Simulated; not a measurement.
**What do other settings change for random rock-salt (Hf, Nb, Zr, Ti)C solid solution (64 atoms)?**

The cell holds 64 atoms: 10 Ti, 32 C, 7 Zr, 8 Nb and 7 Hf. Cell: a = 9.028 Å, b = 9.028 Å, c = 9.028 Å, α = 90.0°, β = 90.0°, γ = 90.0°. It derives from HfC and ZrC, NbC and TiC. Rock-salt lattice (a = 4.514 Å, the mean of the end members), 2 x 2 x 2 cells, metal sites filled at random with 7 Hf, 8 Nb, 7 Zr, 10 Ti; not relaxed, displaced by a Gaussian of 0.02 Å.

Geometry: as built.

Reference run: Kohn-Sham DFT, PBE, PAW (set soft_2), plane waves, cutoff 420 eV, k-mesh 2×2×2, gaussian smearing of 0.025 eV.

| Quantity | Value |
| --- | --- |
| r.m.s. force component | 0.5325 eV/Å |
| pressure | 3.661 GPa |
| spacing of highest filled and lowest empty level | 0.0178 eV |
| SCF cycles | 10 |
| time | 4.9 min on 4 threads of Arm Neoverse V2, shared host |

Variants, in no order:
A. Γ point alone
B. cutoff 300 eV
C. functional r2SCAN (500 eV)
D. dispersion D3(BJ)+ATM
E. cutoff 350 eV

Q: Order the variants from the smallest to the largest r.m.s. change of the forces.

D, E, B, C, A.

| variant | Δ force, r.m.s. (meV/Å) | share of r.m.s. force (%) |
| --- | --- | --- |
| D. dispersion D3(BJ)+ATM | 2.08 | 0.392 |
| E. cutoff 350 eV | 3.37 | 0.632 |
| B. cutoff 300 eV | 19.1 | 3.60 |
| C. functional r2SCAN (500 eV) | 30.9 | 5.81 |
| A. Γ point alone | 104 | 19.5 |

[Hosts, paths, dates, database ids (printed as entryN), source tags and the programs' standing remarks are cut or masked in the printed files.]
